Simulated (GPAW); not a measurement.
**benzene-1,4-diselenol between two Au chains: transmission at several levels**

How well does benzene-1,4-diselenol between two Au chains conduct at low bias, and how far do basis and functional move the answer?

Program: GPAW 26.7.0. Level of theory: GPAW LCAO, PAW setups; Landauer transmission from Green's functions with principal layers (ASE), zero bias. Results are calculated unless marked as measured.

### 1. The starting structure

The cell holds 22 atoms: 10 Au, 2 Se, 6 C and 4 H. Its edges and angles: a = 10.803 Å, b = 10.023 Å, c = 33.589 Å, α = 90.0°, β = 90.0°, γ = 90.0°. Regions: left lead, 5 atoms (5 Au); channel, 12 atoms (2 Se, 6 C and 4 H); right lead, 5 atoms (5 Au). Vacuum lies along a and b. The structure is stacked along c, and the current runs across the ab planes.

### 2. GPAW, dzp

Localised orbitals split the wire into layers that couple to their neighbours alone, which is what the Green's function method needs; double zeta with polarisation is the usual level for numbers.

run.py

```python
import json
import numpy as np
from ase import Atoms
from ase.transport.calculators import TransportCalculator
from gpaw import GPAW, FermiDirac
from gpaw.lcao.tools import get_lcao_hamiltonian
from scipy.linalg import eigh

# The junction with lead layers at both ends, along the third cell vector
device = Atoms(
    ['Au', 'Au', 'Au', 'Au', 'Au', 'Se', 'C', 'H', 'H', 'C', 'C', 'C', 'C', 'H', 'H', 'C', 'Se', 'Au', 'Au', 'Au', 'Au', 'Au'],
    positions=[
        [5.40150, 5.01166, 1.30000],
        [5.40150, 5.01166, 3.90000],
        [5.40150, 5.01166, 6.50000],
        [5.40150, 5.01166, 9.10000],
        [5.40150, 5.01166, 11.70000],
        [5.40150, 3.25144, 13.47528],
        [5.40150, 3.25000, 15.39429],
        [3.25000, 3.25068, 15.55805],
        [7.55301, 3.25068, 15.55805],
        [4.18982, 3.25009, 16.09510],
        [6.61319, 3.25008, 16.09510],
        [4.18982, 3.25009, 17.49378],
        [6.61319, 3.25009, 17.49378],
        [3.25000, 3.25068, 18.03082],
        [7.55301, 3.25068, 18.03082],
        [5.40150, 3.25000, 18.19459],
        [5.40150, 3.25144, 20.11360],
        [5.40150, 5.01166, 21.88888],
        [5.40150, 5.01166, 24.48888],
        [5.40150, 5.01166, 27.08888],
        [5.40150, 5.01166, 29.68888],
        [5.40150, 5.01166, 32.28888]],
    cell=[[10.80301, 0.0, 0.0], [0.0, 10.02332, 0.0], [0.0, 0.0, 33.58888]],
    pbc=True)

# One principal layer of the lead: the first 3 atoms of the device
lead = Atoms(
    ['Au', 'Au', 'Au'],
    positions=[
        [5.40150, 5.01166, 1.30000],
        [5.40150, 5.01166, 3.90000],
        [5.40150, 5.01166, 6.50000]],
    cell=[[10.80301, 0.0, 0.0], [0.0, 10.02332, 0.0], [0.0, 0.0, 7.8]],
    pbc=True)

settings = dict(mode='lcao', basis='dzp', xc='PBE', h=0.2,
                occupations=FermiDirac(0.1), maxiter=250,
                mixer=dict(beta=0.1, nmaxold=8, weight=100.0),
                convergence=dict(density=0.0001))
energies = np.arange(-3, 3 + 1e-9, 0.075)
eta = 0.0001
n1, n2 = 1, 1
# k and -k transmit alike, so half of the mesh across the current serves
mesh = [(i, j) for i in range(n1) for j in range(n2) if (i, j) <= (-i % n1, -j % n2)]
weights = np.array([1 if (i, j) == (-i % n1, -j % n2) else 2 for i, j in mesh]) / (n1 * n2)

# [... helper functions left out ...]
fermi_lead = ground_state(lead, (1, 1, 15), 'lead.txt')
fermi_device = ground_state(device, (1, 1, 3), 'device.txt')
# [... loop over the mesh left out, but for ...]
        # Shift the lead onto the potential of the device's first layer
        shift = ((H[:, 0, 0] - H0[:, 0, 0]) / S0[0, 0]).real.mean()
# [...]
kT = 8.617333e-5 * 500
bias = [0.1, 0.2, 0.5, 1.0, 1.5, 2.0]
# [... integrals and printing left out ...]
```

Run with:

```sh
> OMP_NUM_THREADS=1 OPENBLAS_NUM_THREADS=1 python run.py
```

Output:

```text
basis functions: device 274, principal layer 45
Fermi level: lead -4.9300 eV, device -4.5456 eV; lead shifted by -0.0163 eV
largest coupling past the next layer 2.46e-07 eV, largest misfit of the first layer 0.056 eV
  E-E_F (eV)   T (one spin)  [channel counts left out]
    -3.000    8.3875e-01
    -2.925    9.8962e-01
    -2.850    7.4434e-01
    -2.775    6.9900e-01
    -2.700    8.7450e-01
    -2.625    9.5143e-01
    -2.550    8.7744e-01
    -2.475    7.4843e-01
    -2.400    6.3007e-01
    -2.325    5.3349e-01
    -2.250    4.5243e-01
    -2.175    3.8039e-01
    -2.100    3.1770e-01
    -2.025    2.6521e-01
    -1.950    2.2132e-01
    -1.875    1.8519e-01
[...]
2.475    7.1164e-02
     2.550    7.4911e-02
     2.625    7.9511e-02
     2.700    8.5159e-02
     2.775    9.2125e-02
     2.850    1.0078e-01
     2.925    1.1164e-01
     3.000    1.2544e-01
conductance at 500 K: 0.58386 G0 a cell; thermopower 42.14 uV/K
current from the zero-bias T(E) at 0.1 V: 4.5883 uA
current from the zero-bias T(E) at 0.2 V: 9.5532 uA
current from the zero-bias T(E) at 0.5 V: 26.657 uA
current from the zero-bias T(E) at 1.0 V: 46.33 uA
current from the zero-bias T(E) at 1.5 V: 63.515 uA
current from the zero-bias T(E) at 2.0 V: 83.9 uA
```

It took 1.9 min on 1 thread of AMD EPYC 7R43, shared host; peak memory 1.5 GiB.

Numbers from this step:

```yaml
conductance: 0.5839 G₀
largest_coupling_past_the_next_principal_layer: 2.46e-7 eV
largest_misfit_of_the_first_principal_layer: 0.05629 eV
shift_that_aligns_the_lead: -0.01627 eV
basis_functions_of_the_junction: 274
basis_functions_of_a_principal_layer: 45
transmission_at_the_fermi_level_one_spin: 0.5377
```

One spin. Transmission, zone mean against energy, zero at the Fermi level:

energy (eV), transmission, zone mean and a bar:
```
    -3.00       0.84 ################
    -2.92       0.99 ####################
    -2.85       0.74 ##############
    -2.70       0.87 #################
    -2.62       0.95 ###################
    -2.55       0.88 #################
    -2.33       0.53 ##########
    -2.17       0.38 #######
    -2.02       0.27 ####
    -1.88       0.19 ###
    -1.73       0.34 ######
    -1.57       0.13 #
    -1.35       0.14 ##
    -1.20       0.93 ##################
    -1.05       1.00 ####################
    -0.90       0.98 ###################
    -0.75       0.87 #################
    -0.60       0.67 #############
    -0.38       0.63 ############
    -0.23       1.33 ###########################
    -0.15       1.49 ##############################
    -0.07       0.59 ###########
     0.00       0.54 ##########
     0.07       0.47 #########
     0.23       0.35 ######
     0.38       0.25 ####
     0.60       0.17 ##
     0.75       0.13 #
     0.90       0.11 #
     1.05       0.09 #
     1.20       0.08 
     1.35       0.07 
     1.57       0.06 
     1.73       0.06 
     1.88       0.06 
     2.02       0.06 
     2.17       0.06 
     2.33       0.07 
     2.55       0.07 
     2.70       0.09 #
     2.85       0.10 #
     3.00       0.13 #
```

Not self-consistent under bias; the bias window is split evenly. The current through one cell, from the zero-bias transmission by bias:

```
bias (V)  current through one cell, from the zero-bias transmission (μA)
   0.100                                                            4.59
   0.200                                                            9.55
   0.500                                                            26.7
   1.000                                                            46.3
   1.500                                                            63.5
   2.000                                                            83.9
```

The transmission of the three most open eigenchannels by energy, zero at the Fermi level:

```
energy (eV)  channel 1  channel 2  channel 3
      -3.00      0.839          0          0
      -2.77      0.690    0.00725    0.00158
      -2.55      0.838     0.0392     5.2e-4
      -2.40      0.605     0.0243     8.1e-4
      -2.17      0.363     0.0158    0.00203
      -1.95      0.204     0.0140    0.00356
      -1.73      0.329    0.00738     6.8e-7
      -1.57      0.127    0.00196     5.0e-6
      -1.35      0.136    0.00543     8.6e-5
      -1.12      0.881     0.0101     4.3e-4
      -0.90      0.974    0.00245     1.0e-3
      -0.75      0.870    0.00197    0.00105
      -0.53      0.603    0.00982     3.1e-4
      -0.30      0.559      0.227     7.6e-5
      -0.07      0.594     1.4e-7          0
       0.00      0.538    1.4e-11          0
       0.07      0.471          0          0
       0.30      0.295          0          0
       0.53      0.189          0          0
       0.75      0.130          0          0
       0.90      0.107          0          0
       1.12     0.0842          0          0
       1.35     0.0711          0          0
       1.57     0.0638          0          0
       1.73     0.0612          0          0
       1.95     0.0602          0          0
       2.17     0.0623          0          0
       2.40     0.0681          0          0
       2.55     0.0749          0          0
       2.77     0.0921          0          0
       3.00      0.125          0          0
```

Couplings past the next layer reach 2.5e-7 eV, small enough to drop; the matrix elements of the cell's first layer differ from the bulk lead's by up to 0.056 eV. That layer keeps its own values in the calculation, and only beyond it is the lead taken as perfect. The Fermi levels of lead and junction count from different zeros of potential, one for each periodic cell; with both set to zero, the small remaining shift is what aligns them. Without spin-orbit coupling, which is large for these atoms, channel counts and T are those of the scalar-relativistic bands. By hand: G = 0.5839 × 77.48 μS = 45.2 μS, a resistance of 22.1 kΩ; at 0.1 V a linear junction would pass 4.52 μA, and the integral over the bias window gives 4.59 μA.

### 3. GPAW, szp: basis = "szp(dzp)"

One radial function a shell plus polarisation makes the matrices smaller; the question is what that costs.

run.py, as its differences from that of step 2:

```diff
@@ -47,3 +47,3 @@
 
-settings = dict(mode='lcao', basis='dzp', xc='PBE', h=0.2,
+settings = dict(mode='lcao', basis='szp(dzp)', xc='PBE', h=0.2,
                 occupations=FermiDirac(0.1), maxiter=250,
```

Output:

```text
basis functions: device 178, principal layer 27
Fermi level: lead -4.7688 eV, device -4.5720 eV; lead shifted by -0.0174 eV
largest coupling past the next layer 2.47e-07 eV, largest misfit of the first layer 0.060 eV
  E-E_F (eV)   T (one spin)  [channel counts left out]
    -3.000    3.3145e-01
    -2.925    2.7165e-01
    -2.850    2.8542e-01
    -2.775    5.1849e-01
    -2.700    5.5239e-01
    -2.625    3.9159e-01
    -2.550    2.8117e-01
    -2.475    2.2226e-01
    -2.400    1.8634e-01
    -2.325    1.5966e-01
    -2.250    1.3760e-01
    -2.175    1.1921e-01
    -2.100    1.0429e-01
    -2.025    9.3188e-02
    -1.950    8.5036e-02
    -1.875    8.0386e-02
[...]
2.475    1.8388e-01
     2.550    2.1041e-01
     2.625    2.4542e-01
     2.700    2.9248e-01
     2.775    3.5688e-01
     2.850    4.4610e-01
     2.925    5.6895e-01
     3.000    7.2871e-01
conductance at 500 K: 0.53126 G0 a cell; thermopower 43.63 uV/K
current from the zero-bias T(E) at 0.1 V: 4.1783 uA
current from the zero-bias T(E) at 0.2 V: 8.7163 uA
current from the zero-bias T(E) at 0.5 V: 24.243 uA
current from the zero-bias T(E) at 1.0 V: 40.643 uA
current from the zero-bias T(E) at 1.5 V: 52.728 uA
current from the zero-bias T(E) at 2.0 V: 69.205 uA
```

Run time: 100 s. Hardware: 1 thread; peak memory 1.4 GiB.

Numbers from this step:

* conductance: 0.5313 G₀
* largest coupling past the next principal layer: 2.47e-7 eV
* largest misfit of the first principal layer: 0.06010 eV
* shift that aligns the lead: -0.01736 eV
* basis functions of the junction: 178
* basis functions of a principal layer: 27
* transmission at the Fermi level (one spin): 0.4849

One spin. The transmission, zone mean by energy, zero at the Fermi level:

```
energy (eV)  transmission, zone mean
      -3.00                    0.331
      -2.77                    0.518
      -2.70                    0.552
      -2.55                    0.281
      -2.40                    0.186
      -2.17                    0.119
      -1.95                   0.0850
      -1.73                   0.0810
      -1.57                   0.0700
      -1.35                    0.162
      -1.27                    0.972
      -1.12                    0.946
      -0.90                    0.788
      -0.75                    0.536
      -0.53                    0.395
      -0.30                    0.673
      -0.15                     1.42
      -0.07                    0.544
       0.00                    0.485
       0.07                    0.423
       0.30                    0.275
       0.53                    0.190
       0.75                    0.143
       0.90                    0.123
       1.12                    0.105
       1.35                   0.0964
       1.57                   0.0942
       1.73                   0.0962
       1.95                    0.105
       2.17                    0.125
       2.40                    0.163
       2.55                    0.210
       2.77                    0.357
       3.00                    0.729
```

Not self-consistent under bias; the bias window is split evenly. The current through one cell, from the zero-bias transmission by bias:

```
bias (V)  current through one cell, from the zero-bias transmission (μA)
   0.100                                                            4.18
   0.200                                                            8.72
   0.500                                                            24.2
   1.000                                                            40.6
   1.500                                                            52.7
   2.000                                                            69.2
```

Table of transmission of the three most open eigenchannels by energy, zero at the Fermi level:

```
energy (eV)  channel 1  channel 2  channel 3
      -3.00      0.331          0          0
      -2.77      0.511    0.00618     1.0e-3
      -2.55      0.270     0.0108     3.7e-4
      -2.40      0.179    0.00689     6.9e-4
      -2.17      0.113    0.00511    0.00116
      -1.95     0.0757    0.00657    0.00274
      -1.73     0.0795    0.00151     7.5e-8
      -1.57     0.0697     3.2e-4     2.0e-6
      -1.35      0.160    0.00268     4.3e-5
      -1.12      0.944    0.00121     3.0e-4
      -0.90      0.786    0.00138     4.6e-4
      -0.75      0.536     4.3e-4     1.9e-4
      -0.53      0.385     0.0103     1.0e-4
      -0.30      0.435      0.238     4.2e-5
      -0.07      0.544     1.0e-5          0
       0.00      0.485    8.3e-11          0
       0.07      0.423          0          0
       0.30      0.275          0          0
       0.53      0.190          0          0
       0.75      0.143          0          0
       0.90      0.123          0          0
       1.12      0.105          0          0
       1.35     0.0964          0          0
       1.57     0.0942          0          0
       1.73     0.0962          0          0
       1.95      0.105          0          0
       2.17      0.125          0          0
       2.40      0.163          0          0
       2.55      0.210          0          0
       2.77      0.357          0          0
       3.00      0.729          0          0
```

The conductance, 0.531 G₀, lies 9.0 % below that of the dzp run.

### 4. GPAW, sz: basis = "sz(dzp)"

The minimal basis is the cheapest rung: no second zeta and no polarisation.

run.py, as its differences from that of step 3:

```diff
@@ -47,3 +47,3 @@
 
-settings = dict(mode='lcao', basis='szp(dzp)', xc='PBE', h=0.2,
+settings = dict(mode='lcao', basis='sz(dzp)', xc='PBE', h=0.2,
                 occupations=FermiDirac(0.1), maxiter=250,
```

Output:

```text
basis functions: device 96, principal layer 18
Fermi level: lead -4.7108 eV, device -4.5684 eV; lead shifted by -0.0181 eV
largest coupling past the next layer 2.47e-07 eV, largest misfit of the first layer 0.062 eV
  E-E_F (eV)   T (one spin)  [channel counts left out]
    -3.000    1.1215e-01
    -2.925    1.2131e-01
    -2.850    2.1164e-01
[...]
2.925    5.3720e-01
     3.000    7.0231e-01
conductance at 500 K: 0.47886 G0 a cell; thermopower 46.2 uV/K
current from the zero-bias T(E) at 0.1 V: 3.7704 uA
current from the zero-bias T(E) at 0.2 V: 7.8858 uA
current from the zero-bias T(E) at 0.5 V: 21.907 uA
current from the zero-bias T(E) at 1.0 V: 36.573 uA
current from the zero-bias T(E) at 1.5 V: 47.485 uA
current from the zero-bias T(E) at 2.0 V: 62.578 uA
```

Run time: 86 s. Hardware: 1 thread; peak memory 1.4 GiB.

Numbers from this step:

* conductance: 0.4789 G₀
* largest misfit of the first principal layer: 0.06150 eV
* shift that aligns the lead: -0.01806 eV
* basis functions of the junction: 96
* basis functions of a principal layer: 18
* transmission at the Fermi level (one spin): 0.4321

The conductance, 0.479 G₀, lies 18 % below that of the dzp run.

### 5. revPBE in the dzp basis: xc = "revPBE"

Back in the dzp basis, the functional changes from PBE to revPBE, to set the spread between functionals beside that between bases.

run.py, as its differences from that of step 4:

```diff
@@ -47,3 +47,3 @@
 
-settings = dict(mode='lcao', basis='sz(dzp)', xc='PBE', h=0.2,
+settings = dict(mode='lcao', basis='dzp', xc='revPBE', h=0.2,
                 occupations=FermiDirac(0.1), maxiter=250,
```

Output:

```text
basis functions: device 274, principal layer 45
Fermi level: lead -4.8168 eV, device -4.4453 eV; lead shifted by -0.0140 eV
largest coupling past the next layer 2.61e-07 eV, largest misfit of the first layer 0.054 eV
  E-E_F (eV)   T (one spin)  [channel counts left out]
    -3.000    8.2416e-01
    -2.925    9.9213e-01
    -2.850    7.4883e-01
[...]
2.925    1.0925e-01
     3.000    1.2226e-01
conductance at 500 K: 0.57189 G0 a cell; thermopower 42.07 uV/K
current from the zero-bias T(E) at 0.1 V: 4.4941 uA
current from the zero-bias T(E) at 0.2 V: 9.3579 uA
current from the zero-bias T(E) at 0.5 V: 26.187 uA
current from the zero-bias T(E) at 1.0 V: 45.703 uA
current from the zero-bias T(E) at 1.5 V: 63.008 uA
current from the zero-bias T(E) at 2.0 V: 83.357 uA
```

It took 1.9 min on 1 thread; peak memory 1.5 GiB.

This step gave:

```yaml
conductance: 0.5719 G₀
largest_coupling_past_the_next_principal_layer: 2.61e-7 eV
largest_misfit_of_the_first_principal_layer: 0.05442 eV
shift_that_aligns_the_lead: -0.01396 eV
basis_functions_of_the_junction: 274
basis_functions_of_a_principal_layer: 45
transmission_at_the_fermi_level_one_spin: 0.5266
```

The conductance, 0.572 G₀, lies 2.1 % below that of the dzp run.

### 6. Cost and result by level

Times are for 1 thread of AMD EPYC 7R43, shared host. The runs compared:

```
no.         run  conductance (G₀)     time  memory (GiB)
  1         dzp            0.5839  1.9 min           1.5
  2         szp            0.5313    100 s           1.4
  3          sz            0.4789     86 s           1.4
  4  dzp revPBE            0.5719  1.9 min           1.5
```

### 7. Comparison

The curves are compared point by point over the common energies.

This step: comparison of transmission and cost over codes and levels (GPAW 26.7.0).

Ladder, by row:

```
      step  code  T at the Fermi level (sum over the listed spins)  conductance (G0)  r.m.s. T(E) from the first  wall time (s)  peak memory (GiB)  threads
       dzp  GPAW                                            0.5377            0.5839                           0          111.9               1.47        1
       szp  GPAW                                            0.4849            0.5313                      0.2442          99.61               1.45        1
        sz  GPAW                                            0.4321            0.4789                      0.2825          86.44                1.4        1
dzp-revPBE  GPAW                                            0.5266            0.5719                     0.03873          113.6               1.47        1
```

Transmission, zone mean, sum over the listed spins against energy, zero at the Fermi level:

```
energy (eV)     dzp     szp      sz  dzp-revPBE
    -3.0000   0.839   0.331   0.112       0.824
    -2.9250   0.990   0.272   0.121       0.992
    -2.7750   0.699   0.518   0.303       0.709
    -2.6250   0.951   0.392   0.174       0.967
    -2.4750   0.748   0.222   0.121       0.758
    -2.2500   0.452   0.138  0.0915       0.453
    -2.0250   0.265  0.0932  0.0725       0.262
    -1.7250   0.336  0.0810   0.102      0.0254
    -1.5000   0.124  0.0768  0.0717       0.124
    -1.2750   0.205   0.972   0.576       0.204
    -1.2000   0.926   0.885   0.996       0.965
    -1.0500   0.999   0.892   0.848        1.00
    -0.9750   0.987   0.861   0.807       0.985
    -0.7500   0.873   0.536   0.473       0.882
    -0.5250   0.613   0.395   0.363       0.619
    -0.2250    1.33    1.17    1.02        1.33
    -0.1500    1.49    1.42    1.35        1.45
     0.0000   0.538   0.485   0.432       0.527
     0.2250   0.346   0.317   0.281       0.340
     0.5250   0.189   0.190   0.174       0.187
     0.7500   0.130   0.143   0.133       0.129
     0.9750  0.0980   0.116   0.110      0.0974
     1.2750  0.0747  0.0985  0.0944      0.0744
     1.5000  0.0657  0.0942  0.0904      0.0655
     1.7250  0.0612  0.0962  0.0920      0.0610
     2.0250  0.0605   0.110   0.105      0.0603
     2.2500  0.0637   0.135   0.127      0.0634
     2.4750  0.0712   0.184   0.171      0.0706
     2.7750  0.0921   0.357   0.331      0.0907
     3.0000   0.125   0.729   0.702       0.122
```

(Continued in part 2 of 2.)

[Logs are printed without paths, hosts, clocks, repeated set-up lines and the standing remarks that a program may print on its own settings, such as how far it seeks lower states.]

[Hosts, paths, dates, database ids (printed as entryN), source tags and the programs' standing remarks are cut or masked in the printed files.]
